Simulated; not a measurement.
## Simulated STM of Cr(100)-(3x1)-As, hollow site: cost of one run

Plane-wave DFT, PBE, built-in PAW; Tersoff-Hamann images. The cell holds 16 atoms.

input.yaml reads:

```yaml
crystal:
  lattice:
    - [8.64, 0.0, 0.0]
    - [0.0, 2.88, 0.0]
    - [0.0, 0.0, 24.4259699877]
  atoms:
    - { symbol: Cr, position: [1.7e-09, 0.0, 0.3479902745], spin: 2.0 }
    - { symbol: Cr, position: [0.3333333317, 0.0, 0.3479902745], spin: 2.0 }
    - { symbol: Cr, position: [0.6666666667, 0.0, 0.3479902745], spin: 2.0 }
[... 7 atom lines left out ...]
    - { symbol: Cr, position: [0.5012834522, 0.5, 0.524895558], spin: -2.0 }
    - { symbol: Cr, position: [0.8320498811, 0.5, 0.524895558], spin: -2.0 }
    - { symbol: Cr, position: [-0.005573783, 0.0, 0.5819558671], spin: 2.0 }
    - { symbol: Cr, position: [0.3389071163, 0.0, 0.5819558671], spin: 2.0 }
    - { symbol: Cr, position: [0.6666666667, 0.0, 0.578746801], spin: 2.0 }
    - { symbol: As, position: [0.1666666667, 0.5, 0.6396561487] }
magnetization:
  spin_polarized: true
kpoints:
  mp_grid: { grid: [2, 5, 1] }
hamiltonian:
  xc: pbe
scf:
  occupations: { method: fermi_dirac, width: 0.05 }
  convergence: { dr2_threshold: 1.0e-09 }
  n_extra_bands: 31
efield:
  axis: 3
  dipole_correction: true
  ramp_position: 0.97
  ramp_width: 0.06
output:
  band_densities: [{ e_range: [-0.4, 0] }, { e_range: [0, 0.4] }]
  write_potential: true
  write_density: true
  volumetric_format: npy
```

The run is started by

```sh
$ dft run input.yaml --threads 4 --pin off --max-ram 12288MiB --backend cpu --events-out ev --progress --plain --runs-dir out
```

The cutoff in use is 420 eV. For reference, a run of the same kind (16 atoms, 55 k-points, 144 bands, 11,917 plane waves and two spins; 80 SCF cycles) took 36 min and 8.8 GiB on the same hardware.

Q: Estimate wall time and peak memory on 4 threads of Arm Neoverse V2, shared host.

A cutoff of 420 eV is a sphere of radius 10.5 Å⁻¹, so a cell of 608 Å³ holds about V·G³/6π² = 11,878 plane waves. Symmetry cuts the 2×5×1 mesh from 10 to 6 points. The run has 6 k-points, 144 bands, 11,917 plane waves and two spins. Taking the work of a cycle as k-points × spins × bands × plane waves, that is 0.11 times the reference, or 4 min at the reference's 80 cycles. The run needed 19 SCF cycles, which makes it about 57 s. One copy of the wavefunctions takes 0.31 GiB at 16 bytes a coefficient, against 2.8 GiB in the reference; grids, projectors and work arrays come on top. Measured: about 88 s, with a peak of 2.4 GiB. The run took longer than this simple count says.

[Logs are printed without paths, hosts, clocks, repeated set-up lines and the standing remarks that a program may print on its own settings, such as how far it seeks lower states.]

[Hosts, paths, dates, database ids (printed as entryN), source tags and the programs' standing remarks are cut or masked in the printed files.]
